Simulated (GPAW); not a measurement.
# A GW chain in GPAW: NiS2 (1T monolayer)

Aim: the G0W0 gap of NiS2 (1T monolayer) on PBE, step by step.

Main program and level: GPAW 26.7.0; PBE and many-body steps on it, plane waves.

Report form: the programs' logs are mostly left out.

## (1) Set-up

The cell holds 3 atoms: 1 Ni and 2 S. Its edges and angles: a = 3.388 Å, b = 3.388 Å, c = 13.800 Å, α = 90.0°, β = 90.0°, γ = 120.0°. Vacuum lies along c.

Coordinates:

```
Ni S
1.0
     3.38781    0.00000    0.00000
    -1.69390    2.93393    0.00000
     0.00000    0.00000   13.80000
Ni S
1 2
Direct
  0.00000 0.00000 0.50000
  0.33333 0.66667 0.59975
  0.66667 0.33333 0.40025
```

The start is a generated structure, not a measured one.

## (2) Relaxation

This step: GPAW 26.7.0; DFT, PBE, plane waves, PAW.

Gaps follow bond lengths, so the structure is brought to rest first.

Input file run.py:

```python
import json
import numpy as np
from gpaw.mpi import world
from ase import Atoms
from ase.constraints import FixSymmetry
from ase.filters import FrechetCellFilter
from ase.optimize import BFGS
from gpaw import GPAW, PW, FermiDirac

atoms = Atoms(['Ni', 'S', 'S'],
    cell=[[3.3878061800, 0.0000000000, 0.0000000000],
      [-1.6939030900, 2.9339262150, 0.0000000000],
      [0.0000000000, 0.0000000000, 13.8000000000]],
    scaled_positions=[[0.0000000000, 0.0000000000, 0.5000000000],
      [0.3333333333, 0.6666666667, 0.5997532234],
      [0.6666666667, 0.3333333333, 0.4002467766]],
    pbc=(True, True, False))
atoms.set_constraint(FixSymmetry(atoms))
atoms.calc = GPAW(mode=PW(700),
    xc='PBE',
    kpts={'size': (9, 9, 1), 'gamma': True},
    occupations=FermiDirac(0.02),
    convergence={'density': 1e-5},
    txt='relax.txt')
steps = []
opt = BFGS(FrechetCellFilter(atoms, mask=[1, 1, 0, 0, 0, 1]), logfile='bfgs.log')
opt.attach(lambda: steps.append([atoms.get_potential_energy(), atoms.cell[:], atoms.positions.copy(), atoms.get_forces()]))
converged = opt.run(fmax=0.03, steps=50)
res = {'converged': bool(converged), 'steps': steps, 'cell': atoms.cell[:], 'frac': atoms.get_scaled_positions()}

if world.rank == 0:
    with open('result.json', 'w') as f:
        json.dump(res, f, default=lambda x: x.tolist())
```

Run with:

```
$ mpirun -n 4 gpaw python run.py
```

The job ended after 88 s (4 MPI ranks of Arm Neoverse V1, shared host; peak memory 1.1 GiB; 5.8 min of CPU time).

The steps of the relaxation:

| step | energy less that of the first step (eV) | largest force (eV/Å) |
| --- | --- | --- |
| 1 | 0.0000 | 1.9426 |
| 2 | -0.1339 | 1.7114 |
| 3 | -0.3838 | 0.6677 |
| 4 | -0.4437 | 0.3424 |
| 5 | -0.4496 | 0.1800 |
| 6 | -0.4550 | 0.0461 |
| 7 | -0.4626 | 0.0783 |
| 8 | -0.4678 | 0.0901 |
| 9 | -0.4690 | 0.0312 |
| 10 | -0.4691 | 0.0034 |

The atoms that moved most (Å):

| atom | dx | dy | dz | length |
| --- | --- | --- | --- | --- |
| S3 | 0.000 | 0.000 | 0.202 | 0.202 |
| S2 | 0.000 | 0.000 | -0.202 | 0.202 |

Final coordinates:

```xyz
3
Lattice="3.3545 0.0000 0.0000 -1.6772 2.9051 0.0000 0.0000 0.0000 13.8000" Properties=species:S:1:pos:R:3
Ni    0.0000    0.0000    6.9000
S     0.0000    1.9367    8.0749
S     1.6772    0.9684    5.7251
```

## (3) Ground state

The ground-state density comes first.

Input file run.py:

```python
import json
import numpy as np
from gpaw.mpi import world
from ase import Atoms
from gpaw import GPAW, PW, FermiDirac

atoms = Atoms(['Ni', 'S', 'S'],
    cell=[[3.3544710401, 0.0000000000, 0.0000000000],
      [-1.6772355200, 2.9050571370, 0.0000000000],
      [0.0000000000, 0.0000000000, 13.8000000000]],
    scaled_positions=[[0.0000000000, 0.0000000000, 0.5000000000],
      [0.3333333333, 0.6666666667, 0.5851373918],
      [0.6666666667, 0.3333333333, 0.4148626082]],
    pbc=(True, True, False))
calc = GPAW(mode=PW(600),
    xc='PBE',
    kpts={'size': (12, 12, 1), 'gamma': True},
    occupations=FermiDirac(0.001),
    nbands=-7,
    convergence={'density': 1e-6, 'bands': -3},
    maxiter=100,
    txt='gs.txt')
atoms.calc = calc
res = {'energy': atoms.get_potential_energy()}
kpts = calc.get_ibz_k_points()
res['kpts'] = kpts
res['eigenvalues'] = [calc.get_eigenvalues(kpt=k) for k in range(len(kpts))]
res['n_electrons'] = calc.get_number_of_electrons()
calc.write('gs.gpw')

if world.rank == 0:
    with open('result.json', 'w') as f:
        json.dump(res, f, default=lambda x: x.tolist())
```

Run with:

```
$ mpirun -n 4 gpaw python run.py
```

The job ended after 12 s (4 MPI ranks; peak memory 0.8 GiB; 49 s of CPU time).

Numbers from this step:

| Property | Result |
| --- | --- |
| total energy | -16.16 eV |
| gap | 0.6551 eV |
| k of the valence top | 0, 0, 0 |
| k of the conduction bottom | 0.5, 0.25, 0 |
| least direct gap | 1.092 eV |

The gap is indirect, with the least direct gap 0.44 eV higher.

## (4) Bands along the symmetry lines

The cheap functional maps the bands first; the places of the edges decide which points the dearer methods must see.

Input file run.py:

```python
import json
import numpy as np
from gpaw.mpi import world
from gpaw import GPAW

path = [[0.000000, 0.000000, 0.000000],
    [0.062500, 0.000000, 0.000000],
    [0.125000, 0.000000, 0.000000],
    [0.187500, 0.000000, 0.000000],
    [0.250000, 0.000000, 0.000000],
    [0.312500, 0.000000, 0.000000],
    [0.375000, 0.000000, 0.000000],
    [0.437500, 0.000000, 0.000000],
    [0.500000, 0.000000, 0.000000],
    [0.479167, 0.041667, 0.000000],
    [0.458333, 0.083333, 0.000000],
    [0.437500, 0.125000, 0.000000],
    [0.416667, 0.166667, 0.000000],
    [0.395833, 0.208333, 0.000000],
    [0.375000, 0.250000, 0.000000],
    [0.354167, 0.291667, 0.000000],
    [0.333333, 0.333333, 0.000000],
    [0.291667, 0.291667, 0.000000],
    [0.250000, 0.250000, 0.000000],
    [0.208333, 0.208333, 0.000000],
    [0.166667, 0.166667, 0.000000],
    [0.125000, 0.125000, 0.000000],
    [0.083333, 0.083333, 0.000000],
    [0.041667, 0.041667, 0.000000],
    [0.000000, 0.000000, 0.000000]]
calc = GPAW('gs.gpw').fixed_density(kpts=path,
    symmetry='off',
    nbands=24,
    convergence={'bands': 20},
    txt='bands.txt')
res = {}
kpts = calc.get_ibz_k_points()
res['kpts'] = kpts
res['eigenvalues'] = [calc.get_eigenvalues(kpt=k) for k in range(len(kpts))]
res['n_electrons'] = calc.get_number_of_electrons()

if world.rank == 0:
    with open('result.json', 'w') as f:
        json.dump(res, f, default=lambda x: x.tolist())
```

Run with:

```
$ mpirun -n 4 gpaw python run.py
```

Elapsed: 14 s, on 4 MPI ranks; peak memory 0.88 GiB; 54 s of CPU time.

This step gave:

```
gap                        : 0.6551 eV
k of the valence top       : 0, 0, 0
k of the conduction bottom : 0.25, 0.25, 0
least direct gap           : 0.9945 eV
```

The gap is 0.655 eV, as in the run before at this level.

The electronic bands at the labelled points (eV, zero at the top of the highest filled band):

| point | band 11 | band 12 | band 13 | band 14 | band 15 | band 16 | band 17 | band 18 |
| --- | --- | --- | --- | --- | --- | --- | --- | --- |
| Γ | -1.28 | -0.72 | 0.00 | 0.00 | 1.91 | 1.91 | 5.12 | 5.61 |
| halfway | -1.92 | -1.10 | -0.75 | -0.47 | 0.66 | 1.71 | 5.99 | 6.46 |
| M | -2.06 | -2.05 | -1.78 | -1.76 | 1.37 | 1.73 | 5.34 | 6.97 |
| halfway | -2.33 | -2.07 | -1.54 | -1.34 | 1.03 | 1.29 | 6.39 | 8.13 |
| K | -2.87 | -2.17 | -1.37 | -1.37 | 0.92 | 0.92 | 7.02 | 8.71 |
| halfway | -1.96 | -1.25 | -1.19 | -0.34 | 0.94 | 1.14 | 6.52 | 6.62 |
| Γ | -1.28 | -0.72 | 0.00 | 0.00 | 1.91 | 1.91 | 5.12 | 5.61 |

## (5) Empty states on the mesh, 9×9×1 mesh, 228 bands

The sums over transitions need many empty states on a uniform mesh; this step solves for them.

Input file run.py:

```python
import json
import numpy as np
from gpaw.mpi import world
from gpaw import GPAW

calc = GPAW('gs.gpw').fixed_density(kpts={'size': (9, 9, 1), 'gamma': True},
    nbands=266,
    convergence={'bands': 228},
    txt='nscf.txt')
calc.write('full.gpw', mode='all')
res = {}
kpts = calc.get_ibz_k_points()
res['kpts'] = kpts
res['eigenvalues'] = [calc.get_eigenvalues(kpt=k) for k in range(len(kpts))]
res['n_electrons'] = calc.get_number_of_electrons()

if world.rank == 0:
    with open('result.json', 'w') as f:
        json.dump(res, f, default=lambda x: x.tolist())
```

Run with:

```
$ mpirun -n 4 gpaw python run.py
```

Run time: 2.2 min. Hardware: 4 MPI ranks; peak memory 1.3 GiB; 8.7 min of CPU time.

This step gave:

```yaml
gap: 0.6211 eV
k_of_the_valence_top: 0, 0, 0
k_of_the_conduction_bottom: 0.2222, 0, 0
least_direct_gap: 0.9575 eV
k_points_computed: 12
lowest_point_of_the_top_converged_band_above_the_valence_top: 76.8026 eV
```

On this mesh the gap is 0.621 eV.

## (6) Screening and self-energy, 9×9×1 mesh, 101 bands, screening to 48 eV

G0W0 replaces the xc potential by the self-energy, built once from these orbitals. Only a window of levels is corrected, while the sums run over the empty bands that the input names.

This step: G0W0 on PBE, plane waves, PAW.

Input file run.py:

```python
import json
import numpy as np
from gpaw.mpi import world
from gpaw.response.g0w0 import G0W0

gw = G0W0('full.gpw',
    filename='gw',
    kpts=[0, 3],
    bands=(12, 16),
    ecut=48,
    nbands=101,
    truncation='2D',
    integrate_gamma='sphere',
    q0_correction=True,
    frequencies={'type': 'nonlinear', 'domega0': 0.15, 'omega2': 15.0},
    eta=0.1,
    nblocksmax=True)
gw.calculate()
res = {mode: {k: v for k, v in r.items() if k != 'sigma_eskwn'}
       for mode, r in gw.all_results.items()}

if world.rank == 0:
    with open('result.json', 'w') as f:
        json.dump(res, f, default=lambda x: x.tolist())
```

Run with:

```
$ mpirun -n 4 gpaw python run.py
```

Elapsed: 1.9 min, on 4 MPI ranks; peak memory 2.1 GiB.

This step gave:

```
G0W0 gap on the points computed              : 1.421 eV
least direct G0W0 gap on the computed points : 1.822 eV
Z at the valence top                         : 0.6670
Z at the conduction bottom                   : 0.6382
starting gap on the mesh                     : 0.6211 eV
k of the valence top                         : 0, 0, 0
k of the conduction bottom                   : 0.2222, 0, 0
```

The gap on the mesh goes from 0.62 eV to 1.42 eV, a correction of +0.80 eV. The start differs from the 0.66 eV found before because the two sample other k points.

Limits: finite bands, cutoff and mesh; no spin polarisation; d states lean on the start. v1 is the top filled band, c1 the lowest empty one. The levels before and after the correction (eV, zero at the valence-band top of each column):

|  | conduction bottom | valence top |
| --- | --- | --- |
| Kohn-Sham | 0.62 | 0.00 |
| G0W0 | 1.42 | 0.00 |

|  | level | energy (eV) |
| --- | --- | --- |
| Kohn-Sham | Γ v2-v1 | 0.000 |
| Kohn-Sham | Γ c1-c2 | 1.906 |
| Kohn-Sham | (0.222 0 0) v2 | -0.598 |
| Kohn-Sham | (0.222 0 0) v1 | -0.336 |
| Kohn-Sham | (0.222 0 0) c1 | 0.621 |
| Kohn-Sham | (0.222 0 0) c2 | 1.719 |
| G0W0 | Γ v2-v1 | 0.000 |
| G0W0 | Γ c1-c2 | 2.497 |
| G0W0 | (0.222 0 0) v2 | -0.707 |
| G0W0 | (0.222 0 0) v1 | -0.401 |
| G0W0 | (0.222 0 0) c1 | 1.421 |
| G0W0 | (0.222 0 0) c2 | 2.537 |

## (7) Where the time went

Times are wall times on 4 MPI ranks of Arm Neoverse V1, shared host, good to a factor of about two.

| step | time | share | memory (GiB) |
| --- | --- | --- | --- |
| relaxation | 88 s | 24 % | 1.1 |
| ground state | 12 s | 3 % | 0.8 |
| bands along the symmetry lines | 14 s | 4 % | 0.88 |
| empty states on the mesh | 2.2 min | 36 % | 1.3 |
| screening and self-energy | 1.9 min | 32 % | 2.1 |

## (8) Results

- PBE gap: 0.66 eV, indirect
- G0W0 gap on the mesh: 1.42 eV
- GW settings: 9×9×1 mesh, 101 bands, screening to 48 eV, full frequency, Hilbert transform
- known limits: not at the basis limit; no spin polarisation; d states lean on the start

What this shows: G0W0 moves the gap on the mesh from 0.62 eV to 1.42 eV (+0.80 eV), with Z of 0.67 and 0.64 at the edges. Only 2 of the mesh's irreducible points were corrected, so a valley elsewhere could overtake. Bands and cutoff are finite, so the gap is not at the basis limit. The miss can reach some tenths of an eV and take either sign; the mesh is an error of its own. These stock PAW sets were not made for GW. In the G0W0 run levels were corrected at 2 k points alone, so a gap called «on the mesh» is the least over those, and an edge elsewhere would be missed. The runs have no spin polarisation. For a closed low-spin shell that is the natural state; where a d or f shell is open it is a constraint, and the gap is then not the crystal's own. With d states at the gap, one-shot GW leans hard on its start.

[Paths, hosts, dates, memory and timing lines, banners, echoed tables and standing remarks are left out of the program output.]

[Logs are printed without paths, hosts, clocks, repeated set-up lines and the standing remarks that a program may print on its own settings, such as how far it seeks lower states.]

[Runs of the session that timed out or met a known fault of the program may be left out.]

[Hosts, paths, dates, database ids (printed as entryN), source tags and the programs' standing remarks are cut or masked in the printed files.]
